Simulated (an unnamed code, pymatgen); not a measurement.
# What does ZnNi3B look like in a diffractometer?

Space group Pm-3m (no. 221), a = 3.7622 Å.

| site | atom | x | y | z |
| --- | --- | --- | --- | --- |
| 1a | Zn | 0 | 0 | 0 |
| 3c | Ni | 1/2 | 1/2 | 0 |
| 1b | B | 1/2 | 1/2 | 1/2 |

The structure is made up (other elements in a known structure type) and was relaxed with DFT (PBEsol) in that symmetry; it need not be stable.

Q: Which lines appear with neutrons of λ = 2.0775 Å (absorption by B left out) between 5° and 120°, and how strong are they (lines of intensity 0.1 or more; isotropic B of 0.66 Å² (Zn), 0.98 Å² (Ni) and 1.49 Å² (B))?

| 2θ (°) | d (Å) | I | hkl |
| --- | --- | --- | --- |
| 32.056 | 3.7622 | 18.4 | 100 |
| 57.140 | 2.1721 | 85.6 | 111 |
| 67.038 | 1.8811 | 86.2 | 200 |
| 76.252 | 1.6825 | 14.7 | 210 |
| 102.694 | 1.3301 | 100.0 | 220 |
| 111.852 | 1.2541 | 11.6 | 221, 300 |

The strongest lines are 220 at 102.69°, 200 at 67.04° and 111 at 57.14°. These are simulated lines (pymatgen; kinematic powder neutron diffraction, constant wavelength, bound coherent scattering lengths of natural elements, Lorentz factor 1/(sin² θ cos θ), nuclear scattering alone).

Intensity goes as |F|² × multiplicity × Lorentz factor, with F = Σ b exp(−B s²) × Σ exp 2πi(hx + ky + lz) over the elements, s = sin θ/λ (b in fm):

| hkl | s (Å⁻¹) | Zn: b·T × phase sum | Ni: b·T × phase sum | B: b·T × phase sum | abs F | m | L | I |
| --- | --- | --- | --- | --- | --- | --- | --- | --- |
| 220 | 0.376 | 5.17 × (1.00) | 8.97 × (3.00) | 4.29 × (1.00) | 36.4 | 12 | 2.6 | 100.0 |
| 111 | 0.230 | 5.48 × (1.00) | 9.78 × (3.00) | 4.90 × (-1.00) | 29.9 | 8 | 5.0 | 85.6 |
| 100 | 0.133 | 5.61 × (1.00) | 10.12 × (-1.00) | 5.16 × (-1.00) | 9.7 | 6 | 13.6 | 18.4 |

For 220, |F| is 100 % of what all atoms in phase would give; for 100 it is 24 %.

Run times and hardware (ZnNi3B), all on 4 threads of Intel Xeon at 2.60GHz (Ice Lake), shared host:

| program | run | level | atoms | k-mesh | cutoff | wall time |
| --- | --- | --- | --- | --- | --- | --- |
| pymatgen | neutron powder pattern | – | – | – | – | 1.4 s |
| unnamed code | cell relaxation | PBEsol, spin-polarised | 5 | 8×8×8 | 420 eV | 32 s |

[A formula made up here can match a known compound.]
